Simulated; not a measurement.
# Stack of 1T-NiS2 under Hf2CO2 MXene, upper layer turned by 180° in a perpendicular field, part 2 of 2

What dipole does a perpendicular field induce in the stack of 1T-NiS2 under Hf2CO2 MXene, upper layer turned by 180°, and does the gap follow? A positive field points along +c.

Plane-wave DFT, PBE-D3(BJ), built-in PAW.

So far. Step 2 (Relaxation): The lattice constant a goes from 3.319 to 3.274 Å.

**3. Atoms held, field 0, start network**

A sawtooth potential applies the field, turning back in the middle of the vacuum. With the dipole correction the typed value is the field outside the slab. The induced dipole is small, so the SCF threshold is tight.

The cell differs from the one that the last finished run ended in (c 50.840 → 27.835 Å).

input.yaml

```yaml
crystal:
  lattice:
    - [3.2743794331, 0.0, 0.0]
    - [-1.6371897166, 2.8356957707, 0.0]
    - [0.0, 0.0, 27.8350927225]
  atoms:
    - { symbol: S, position: [0.6666666667, 0.3333333333, 0.323332855] }
    - { symbol: Ni, position: [0.0, 0.0, 0.3664230772] }
    - { symbol: S, position: [0.3333333333, 0.6666666667, 0.4093043859] }
    - { symbol: O, position: [0.0, 0.0, 0.5113179814] }
    - { symbol: Hf, position: [0.6666666667, 0.3333333333, 0.5444700458] }
    - { symbol: C, position: [0.3333333333, 0.6666666667, 0.593858854] }
    - { symbol: Hf, position: [0.0, 0.0, 0.6431938178] }
    - { symbol: O, position: [0.6666666667, 0.3333333333, 0.676667145] }
kpoints:
  mp_grid: { grid: [18, 18, 1] }
  band_path:
    path: [[0, 0, 0], [0.5, 0, 0], [0.33333333, 0.33333333, 0], [0, 0, 0]]
    npoints: 16
hamiltonian:
  xc: pbe
  dispersion: d3bj
scf:
  occupations: { method: fermi_dirac, width: 0.02585 }
  convergence: { dr2_threshold: 1.0e-10 }
efield:
  axis: 3
  dipole_correction: true
  ramp_position: 0.97
  ramp_width: 0.06
  amplitude: 0
output:
  dos: { projected: true, e_range: [-6, 5] }
  write_potential: true
  write_density: true
  volumetric_format: npy
  elf: true
```

Command:

```bash
$ dft run input.yaml --threads 2 --pin off --max-ram 3072MiB --backend cpu --events-out ev --progress --plain --runs-dir out
```

Numbers of over 12 decimals in the logs are rounded to 6 here.

Log:

```text
[...]
Crystal: 8 atoms, lattice volume = 258.453 Å³
Basis set: ecut = 420 eV, 5157 PW (Γ)
Bands: 59, of which v1, the nominal top of the filled ones, is band 49 counted from 1 (48 counted from 0)
Symmetry: 6 space group operations
[...]
k-points: 37 of 324 (time reversal used)
[...]
SCF iter   1: F=—  HF=-40481.342983 eV  |F-HF|=—  |Δ(HF+E_count)|=         —  Δρ=7.46e-3  dr2=1.76e-1  ethr=1.77e-3  p=0.034 e·Å  D=2.39e-2 V/Å  ΔV_dip=-0.67 eV  dr2_dipole=5.38e-3  V_vac-E_F(+/−)=4.95/5.62 eV  ⟨swp⟩=8.2  Hψ=9212  notcnv=0  defer=13
efield: sawtooth ramp at fractional position 0.9700 (set: `efield.ramp_position`, or a place that a band, a saddle search or an elastic batch's reference lends), width 0.0600; the density the first Hamiltonian is built on has a dipole p = 0.034 e·Å; the dipole correction subtracts the counter field D = 2.39e-2 V/Å, which shifts the + side's vacuum level by -0.67 eV against the − side's; the planar-averaged density in the ramp window peaks in size at 1.1e-5 e/Å³
[...]
SCF iter   2: F=—  HF=-40481.393228 eV  |F-HF|=—  |Δ(HF+E_count)|=   5.02e-2  Δρ=1.81e-2  dr2=7.06e-1  ethr=1.79e-4  p=0.011 e·Å  D=7.42e-3 V/Å  ΔV_dip=-0.21 eV  dr2_dipole=5.44e-3  V_vac-E_F(+/−)=5.36/5.56 eV  ⟨swp⟩=3.4  Hψ=4875  notcnv=0  defer=83  recentre
[...]
SCF iter  15: F=-40481.324533 eV  HF=-40481.324533 eV  |F-HF|=7.28e-12  |Δ(HF+E_count)|=  1.38e-10  Δρ=9.45e-8  dr2=3.02e-11  ethr=1.00e-12  p=0.006 e·Å  D=4.37e-3 V/Å  ΔV_dip=-0.12 eV  dr2_dipole=1.33e-12  V_vac-E_F(+/−)=5.25/5.37 eV  ⟨swp⟩=14.3  Hψ=7719  notcnv=0
SCF 1 converged in 15 iterations: F = -40481.324533 eV  dr2 = 3.02e-11
[...]
NSCF: frozen V_eff on 49 k-points
efield: sawtooth ramp at fractional position 0.9700 (kept from the solve that this one continues, or follows in the run), width 0.0600; the density the first Hamiltonian is built on has a dipole p = 0.006 e·Å; the dipole correction subtracts the counter field D = 4.37e-3 V/Å, which shifts the + side's vacuum level by -0.12 eV against the − side's; the planar-averaged density in the ramp window peaks in size at 1.0e-5 e/Å³
[...]
SCF converged after 15 iterations
Free energy (F): -40481.324533 eV
[...]
Internal energy: -40481.324451 eV  (E = F + TS)
E sigma→0 (E₀):  -40481.324492 eV
Entropy (-TS):   -0.000082 eV (-0.010 meV/atom)
Fermi energy:    2.815164 eV
Dipole field:    D = 0.004372 V/Å  (p = 0.006245 e·Å, saw-weighted, corrected)
Work function:   Φ+ = 5.2502 eV   Φ− = 5.3719 eV
Levels:          The Fermi level and band energies are counted from a zero that moves with the ramp; work functions are not
[...]
--- Band table (eV; the first three rows and the last of 37) ---
  k-point 0: bands = [... 45 lower, 2.5777, 2.5777, 2.7140, 2.7140, 4.4486, 4.4486, 4.9527, 4.9527, ... 6 higher]
  k-point 1: bands = [... 45 lower, 2.4234, 2.4403, 2.5359, 2.5931, 4.2589, 4.4158, 4.9692, 5.1079, ... 6 higher]
  k-point 2: bands = [... 45 lower, 1.9591, 2.1524, 2.3017, 2.4276, 3.8047, 4.3387, 4.7858, 5.4652, ... 6 higher]
  k-point 36: bands = [... 45 lower, 0.3034, 0.3267, 0.9917, 0.9946, 3.2381, 3.2508, 5.2895, 6.2265, ... 6 higher]
```

Elapsed: 1.9 min, on 2 threads of Intel Xeon at 2.50GHz (Skylake/Cascade Lake), shared host; peak memory 0.95 GiB; 3.7 min of CPU time.

Reading the cycles: dr2 is the Hartree energy of the density residual (eV), the measure of convergence; HF is the Harris–Foulkes estimate of the energy, which meets the free energy F at convergence.

This step gave:

* dipole along the normal: 0.006245 e·Å
* gap along the path: 0.2307 eV
* smallest direct gap along the path: 1.050 eV
* step between the vacuum levels: -0.1217 eV
* ionisation energy, upper face: 5.351 eV
* electron affinity, upper face: 5.121 eV
* ionisation energy, lower face: 5.473 eV
* gap, the smaller of path and mesh: 0.2307 eV

Running mean over a fixed 2.8 Å (it still follows the layers) of the planar mean; the ramp of the sawtooth is left out. The electron's electrostatic potential energy less the Fermi level by z:

```
z (Å)  electron's electrostatic potential energy less the Fermi level (eV)
    4                                                                 5.37
    5                                                                 5.37
    6                                                                 5.33
    7                                                                 4.54
    8                                                                0.206
    9                                                                -5.47
   10                                                                -9.21
   11                                                                -7.55
   12                                                                -2.03
   13                                                              -0.0242
   14                                                                -4.44
   15                                                                -8.78
   16                                                                -8.90
   17                                                                -8.81
   18                                                                -8.94
   19                                                                -4.67
   20                                                                 1.85
   21                                                                 5.08
   22                                                                 5.24
   23                                                                 5.25
   24                                                                 5.25
```

The density of states has structure finer than the step of the table below, so its rows give means over 0.25 eV, whole bins alone (the curve runs from -6 to 2.11 eV). Peaks (eV: height): -5.530: 20.3, -5.230: 13.7, -4.480: 20.3, -4.180: 13.6, -4.040: 15.9, -3.850: 13.7, -2.440: 17.4.

Table of density of states by energy, zero at the Fermi level of the run, which the smearing sets inside the gap; means over each step:

```
energy (eV)  density of states (states/eV a cell)
      -5.75                                  5.85
      -5.50                                  8.31
      -5.25                                  8.26
      -5.00                                  5.82
      -4.75                                  8.75
      -4.50                                  14.3
      -4.25                                  9.18
      -4.00                                  10.8
      -3.75                                  4.85
      -3.50                                  2.24
      -3.25                                  3.26
      -3.00                                  3.94
      -2.75                                  4.55
      -2.50                                  10.4
      -2.25                                  5.40
      -2.00                                  6.36
      -1.75                                  6.38
      -1.50                                  6.91
      -1.25                                  5.12
      -1.00                                  3.53
      -0.75                                  2.50
      -0.50                                  1.20
      -0.25                                 0.586
       0.00                               0.00563
       0.25                                  1.98
       0.50                                  3.17
       0.75                                  2.75
       1.00                                  5.07
       1.25                                  3.55
       1.50                                  2.55
       1.75                                  2.18
```

Projected DOS per atom over height of the atomic layer and energy from the Fermi level. Layers: S Ni S O Hf C Hf O from below.

Ten even steps from '_' (0.00 states/eV) to '@' (4.74 states/eV), each cell a mean:
```
________..__..__
________..__..__
::..::__________
::::::__________
::::::__________
________________
________________
..__..__________
......____..____
..::..____==__..
..==..____--____
..==..____..____
..@@..____::____
__::______..____
__--____________
..--..__________
..--..++..__..**
..==..++..__..++
..==..++..__..==
..::..::..__..--
::::::::..__..::
......::..____..
```
Columns: height of the atomic layer (Å) from 9 to 18.8 (not evenly spaced); rows upwards: energy from the Fermi level (eV) from -5.96 to 2.05.

The electronic bands at the labelled points (eV, zero at the Fermi level of the run, which the smearing sets inside the gap):

| point | band 46 | band 47 | band 48 | band 49 | band 50 | band 51 | band 52 | band 53 |
| --- | --- | --- | --- | --- | --- | --- | --- | --- |
| Γ | -0.24 | -0.24 | -0.10 | -0.10 | 1.63 | 1.63 | 2.14 | 2.14 |
| halfway | -1.24 | -1.16 | -1.04 | -1.02 | 0.29 | 1.37 | 1.41 | 3.42 |
| M | -2.38 | -2.22 | -1.56 | -1.27 | 0.87 | 1.04 | 1.35 | 3.43 |
| halfway | -2.17 | -2.02 | -1.84 | -1.77 | 0.54 | 0.88 | 1.81 | 3.59 |
| K | -2.51 | -2.49 | -1.82 | -1.82 | 0.42 | 0.44 | 2.47 | 3.41 |
| halfway | -1.69 | -1.61 | -1.32 | -0.83 | 0.48 | 0.82 | 1.87 | 3.01 |
| Γ | -0.24 | -0.24 | -0.10 | -0.10 | 1.63 | 1.63 | 2.14 | 2.14 |

Valence density in the ca plane at fractional y = 0.333, with atoms of S and Hf and O within 0.2 Å of it. It is the smooth field of the valence electrons, not physical close to the nuclei.

Values in e/Å³, 5 rows by 16 columns, each cell a mean:
```
 0  0  0  0  0  0  0  1  0  0  0  0  0  5  2  0
 0  0  0  0  0  0  1  1  1  0  0  0  0 19  6  0
 0  0  0  0  0  0  0  1  0  0  0  0  0  5  2  0
 0  0  0  0  0  0  0  0  0  1  0  0  0  0  0  0
 0  0  0  0  0  0  0  0  0  1  0  0  0  0  0  0
```
Columns run along c (16.0 Å, from fractional 0.06 to 0.63 of the cell), rows up along a (3.3 Å). Atoms in or near the plane, at fractional coordinates: S at (0.32, 0.67), Hf at (0.54, 0.67).

ELF in the ca plane at fractional y = 0.333, with atoms of S and Hf and O within 0.2 Å of it. It is the smooth field of the valence electrons, not physical close to the nuclei.

Ten even steps from '0' (0.00) to '9' (0.93), each cell a mean:
```
78888732234421001113542244211467752000000000
99866852111000000047885112114788874100000000
99712762000000000168887211126856874200000000
99834762000000000158897211126867874200000000
89988842122210000025774233113688863100000000
56777522356541002321222465211245531000000000
11233212578863014653114675222101100000000000
00112112588873014664225775223100000000000000
24555312477752003542112575211123210000000000
```
Columns run along c (16.0 Å, from fractional 0.28 to 0.86 of the cell), rows up along a (3.3 Å). Atoms in or near the plane, at fractional coordinates: S at (0.32, 0.67), Hf at (0.54, 0.67), O at (0.68, 0.67).

Electrostatic potential energy in the ca plane at fractional y = 0.333, with atoms of S and Hf and O within 0.2 Å of it. With pseudopotentials it is smooth inside the atoms' cores, unlike the true potential.

Values in eV, 5 rows by 16 columns, each cell a mean:
```
  8   8   8   8   8   8   2 -21  -2   4   6   7   0 -26 -13   3
  8   8   8   8   8   8  -4 -31 -11   6   7   6  -6 -34 -23   3
  8   8   8   8   8   8   2 -22  -3   4   6   7  -1 -27 -13   3
  8   8   8   8   8   8   7   3  -1  -1   2   7   5  -1   1   0
  8   8   8   8   8   8   7   4  -1  -2   2   7   5  -1   2   0
```
Columns run along c (16.0 Å, from fractional 0.06 to 0.63 of the cell; values clipped at the 3rd and 97th percentile), rows up along a (3.3 Å). Atoms in or near the plane, at fractional coordinates: S at (0.32, 0.67), Hf at (0.54, 0.67).

The gap is 0.23 eV, with the valence edge 5.35 eV and the conduction edge 5.12 eV under the upper vacuum level. Spin-orbit coupling, left out in this run, matters for the bands of elements this heavy.

**4. Single point, field 0.1 V/Å**

Edit input.yaml of step 3 so:

```diff
@@ -28,7 +28,6 @@
   dipole_correction: true
-  ramp_position: 0.97
-  ramp_width: 0.06
-  amplitude: 0
+  ramp_position: 0.9468
+  ramp_width: 0.0981
+  amplitude: 0.1
 output:
-  dos: { projected: true, e_range: [-6, 5] }
   write_potential: true
@@ -36,2 +35 @@
   volumetric_format: npy
-  elf: true
```

Log:

```text
[...]
Crystal: 8 atoms, lattice volume = 258.453 Å³
Basis set: ecut = 420 eV, 5157 PW (Γ)
Bands: 59, of which v1, the nominal top of the filled ones, is band 49 counted from 1 (48 counted from 0)
Symmetry: 6 space group operations
[...]
k-points: 37 of 324 (time reversal used)
[...]
k-point 0: bands = [... 45 lower, 2.5159, 2.5159, 2.7460, 2.7460, 4.3861, 4.3861, 4.9862, 4.9862, ... 6 higher]
  k-point 1: bands = [... 45 lower, 2.3732, 2.4610, 2.4773, 2.6218, 4.1964, 4.3534, 5.0027, 5.1414, ... 6 higher]
  k-point 2: bands = [... 45 lower, 1.9230, 2.1103, 2.3265, 2.3730, 3.7422, 4.2762, 4.8195, 5.4987, ... 6 higher]
  k-point 36: bands = [... 45 lower, 0.3444, 0.3519, 0.9278, 0.9341, 3.1761, 3.1871, 5.3233, 6.2460, ... 6 higher]
[key lines of the parts left out:]
SCF converged after 20 iterations
Free energy (F): -40481.327816 eV
Fermi energy:    2.798501 eV
Dipole field:    D = 0.041840 V/Å  (p = 0.059760 e·Å, saw-weighted, corrected)
```

Elapsed: 2.3 min, on 2 threads; peak memory 0.93 GiB.

The dipole is 0.0598 e·Å, 0.0535 e·Å from its value without field, and the gap 0.136 eV.

**5. Atoms held, field -0.1 V/Å**

Edit input.yaml of step 4 so:

```diff
@@ -30,3 +30,3 @@
   ramp_width: 0.0981
-  amplitude: 0.1
+  amplitude: -0.1
 output:
```

Log:

```text
[...]
Crystal: 8 atoms, lattice volume = 258.453 Å³
Basis set: ecut = 420 eV, 5157 PW (Γ)
Bands: 59, of which v1, the nominal top of the filled ones, is band 49 counted from 1 (48 counted from 0)
Symmetry: 6 space group operations
[...]
k-points: 37 of 324 (time reversal used)
[...]
k-point 0: bands = [... 45 lower, 2.6419, 2.6419, 2.6770, 2.6770, 4.5220, 4.5220, 4.9064, 4.9064, ... 6 higher]
  k-point 1: bands = [... 45 lower, 2.3823, 2.5086, 2.5363, 2.6199, 4.3324, 4.4893, 4.9228, 5.0615, ... 6 higher]
  k-point 2: bands = [... 45 lower, 2.0066, 2.2090, 2.2570, 2.4996, 3.8781, 4.4123, 4.7393, 5.4188, ... 6 higher]
  k-point 36: bands = [... 45 lower, 0.2493, 0.2939, 1.0661, 1.0669, 3.3105, 3.3252, 5.2431, 6.1966, ... 6 higher]
[key lines of the parts left out:]
SCF converged after 19 iterations
Free energy (F): -40481.326524 eV
Fermi energy:    2.839242 eV
Dipole field:    D = -0.032176 V/Å  (p = -0.045957 e·Å, saw-weighted, corrected)
```

Run time: 2.1 min. Hardware: 2 threads; peak memory 0.93 GiB.

The dipole is -0.0460 e·Å, -0.0522 e·Å from its value without field, and the gap 0.341 eV.

**6. Response, atoms held**

This step: plane-wave DFT, PBE-D3(BJ), built-in PAW; response to a field along the normal, atoms held.

The dipoles give the slope, and the difference of two potentials shows where the field is screened.

Numbers from this step:

| Property | Result |
| --- | --- |
| equivalent conductor thickness p/(ε₀AE) | 10.30 Å |
| distance between the outer atoms | 9.835 Å |

The dipole of the cell by applied field:

```csv
applied field (V/Å),dipole of the cell (e·Å)
-0.1000,-0.0460
0.0000,0.00624
0.1000,0.0598
```

Local field over the applied field, running mean. From the potentials at -0.1 and 0.1 V/Å; running mean over 2.8 Å. Table of local field over applied field by z:

| z (Å) | local field over applied field |
| --- | --- |
| 5 | 0.995 |
| 6 | 0.961 |
| 7 | 0.794 |
| 8 | 0.480 |
| 9 | 0.171 |
| 10 | 0.0268 |
| 11 | 0.0694 |
| 12 | 0.230 |
| 13 | 0.316 |
| 14 | 0.264 |
| 15 | 0.121 |
| 16 | 0.0613 |
| 17 | 0.0681 |
| 18 | 0.150 |
| 19 | 0.387 |
| 20 | 0.691 |
| 21 | 0.923 |
| 22 | 0.991 |
| 23 | 0.999 |

The induced electron density oscillates, so the rows of the table below give means over windows of 0.5 Å about each position, cut where the curve ends. Its maxima inside the range that stand out by 2 % of the span (Å: e/Å³ per V/Å): 7.97: 0.00357, 10.58: 1.2e-4, 13.63: 0.00208, 14.35: 0.00139, 15.80: 6.2e-4, 17.83: 1.3e-4, 18.99: -0.00143. Its minima: 9.86: -1.9e-4, 12.18: -0.00234, 14.06: 9.0e-4, 15.08: -5.0e-5, 17.25: -6.7e-4, 18.70: -0.00190, 19.57: -0.00349.

Electrons, planar mean, per unit field. Table of induced electron density by z; means over each step:

z (Å), induced electron density (e/Å³ per V/Å) and a bar from the least value:
```
      4.5    0.00001 ###############
      5.0    0.00002 ###############
      5.5    0.00006 ###############
      6.0    0.00016 ###############
      6.5    0.00044 #################
      7.0    0.00107 ###################
      7.5    0.00236 #########################
      8.0    0.00341 ##############################
      8.5    0.00218 ########################
      9.0    0.00102 ###################
      9.5    0.00038 ################
     10.0   -0.00008 ##############
     10.5    0.00002 ###############
     11.0   -0.00045 #############
     11.5   -0.00088 ###########
     12.0   -0.00193 ######
     12.5   -0.00186 ######
     13.0    0.00004 ###############
     13.5    0.00175 #######################
     14.0    0.00126 ####################
     14.5    0.00106 ###################
     15.0    0.00007 ###############
     15.5    0.00027 ################
     16.0    0.00041 ################
     16.5   -0.00016 ##############
     17.0   -0.00046 #############
     17.5   -0.00030 #############
     18.0    0.00002 ###############
     18.5   -0.00124 #########
     19.0   -0.00183 ######
     19.5   -0.00325 
     20.0   -0.00221 #####
     20.5   -0.00091 ###########
     21.0   -0.00031 #############
     21.5   -0.00010 ##############
     22.0   -0.00003 ###############
     22.5   -0.00001 ###############
     23.0    0.00000 ###############
     23.5    0.00000 ###############
```

The smaller of the gaps on the path and on the k-mesh, counted as 0 under 0.03 eV. Table of gap by applied field:

| applied field (V/Å) | gap (eV) |
| --- | --- |
| -0.1000 | 0.341 |
| 0.0000 | 0.231 |
| 0.1000 | 0.136 |

By hand: between -0.1 and 0.1 V/Å the dipole changes by 0.1057 e·Å, a slope of 0.5286 e·Å²/V. A perfect conductor of thickness t has p = ε₀AEt, so t = 180.95 × 0.5286 / 9.285 = 10.30 Å (e/ε₀ = 180.95 V·Å, A in Å²).

The induced dipole is that of a conductor 10.30 Å thick.

**7. Results**

```yaml
gap_without_field: 0.231 eV
ionisation_energy_upper_face: 5.35 eV
electron_affinity_upper_face: 5.12 eV
step_between_the_vacuum_levels: -0.122 eV
equivalent_conductor_thickness_atoms_held: 10.3 Å
```

In words: The induced dipole equals that of a perfect conductor 10.30 Å thick, while the outer atoms lie 9.84 Å apart; an out-of-plane ε follows only once a thickness t is chosen, by 1 − 1/ε = 10.30 Å / t. The two faces differ: the vacuum level above lies 0.12 eV lower than the one below. The gap goes from 0.23 eV to 0.34 eV at -0.1 V/Å. With the field reversed the gap is 0.14 eV at 0.1 V/Å. Semilocal functionals give gaps that are too small, and excitons are not included. The main runs have no spin polarisation; a magnetic state could lie lower and would change these results. Spin-orbit coupling is left out, which matters for the bands of elements this heavy. The MXene's terminations sit over the metal atoms of its far layer; the site over carbon or nitrogen, which some compounds prefer, was not run.

[Logs are printed without paths, hosts, clocks, repeated set-up lines and the standing remarks that a program may print on its own settings, such as how far it seeks lower states.]

[Hosts, paths, dates, database ids (printed as entryN), source tags and the programs' standing remarks are cut or masked in the printed files.]

[Maps of the electrostatic potential energy from the program leave out the sawtooth potential of an applied field or a dipole correction, so their vacuum need not be flat; planar profiles and work functions include it.]

[The density of states shown here was stored with 400 of the rows of the run's finer table, so its peaks can read low, often by over a quarter, or be missed, and its means over a window can be off by a tenth or more.]
